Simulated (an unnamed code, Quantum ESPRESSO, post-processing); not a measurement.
Entries from a set of simulations; values are calculated unless marked as measured.

2 layers of Li in Mo(110), on the host's sites: ballistic transmission. The cell holds 18 atoms: 16 Mo and 2 Li. Cell: a = 3.160 Å, b = 2.737 Å, c = 41.517 Å, α = 90.0°, β = 90.0°, γ = 54.7°. It derives from Mo. Regions: left lead, 8 atoms (8 Mo); channel, 2 atoms (2 Li); right lead, 8 atoms (8 Mo). The structure is stacked along c, and the current runs across the ab planes. The calculation used plane-wave DFT, PBEsol, GBRV ultrasoft pseudopotentials (and 3 further levels or steps) in Quantum ESPRESSO 7.5, the unnamed code and post-processing, with cutoff 40 Ry, smearing, Marzari-Vanderbilt smearing, smearing width 0.01 Ry, SCF threshold 1.00e-7 Ry, gbrv-pbesol-1.5 potentials, 9×11×1 k-mesh, mpi ranks 4, pools 4, omp threads 1, 2 layers in one of its runs. The conductance from T at the Fermi level, a cell (G₀ = 2e²/h) is 0.229 G₀. The conductance per area is 251 S/μm² and the lead channels per spin are 0.97. The the same conductance by the unnamed code is 0.231 G₀. The junction conducts 0.229 G₀ a cell at the Fermi level (PBEsol, GBRV ultrasoft). At the Fermi level the junction passes 24 % of what the leads offer. Points with over 2.5 times the mean carry 79 % of T, so the mean leans on few points, and the mesh was not tested. The geometry is as built, not relaxed, and the leads are short.

Measured cost of this study's runs, whether or not they are used above (PBEsol, LiMo8, 18 atoms), on shared hosts:

| program | run | k-mesh | cutoff | hardware | runs | wall time |
| --- | --- | --- | --- | --- | --- | --- |
| unnamed code | SCF and transmission | 9×11×1 | 420 eV | 4 threads of Arm Neoverse V2 | 1 | 50 s |

Each time is that of one step. Some steps read the files of earlier runs, which need not all be listed here.

[Hosts, paths, dates, database ids (printed as entryN), source tags and the programs' standing remarks are cut or masked in the printed files.]

[Maps of the electrostatic potential energy from the unnamed code leave out the sawtooth potential of an applied field or a dipole correction, so their vacuum need not be flat; planar profiles and work functions include it.]
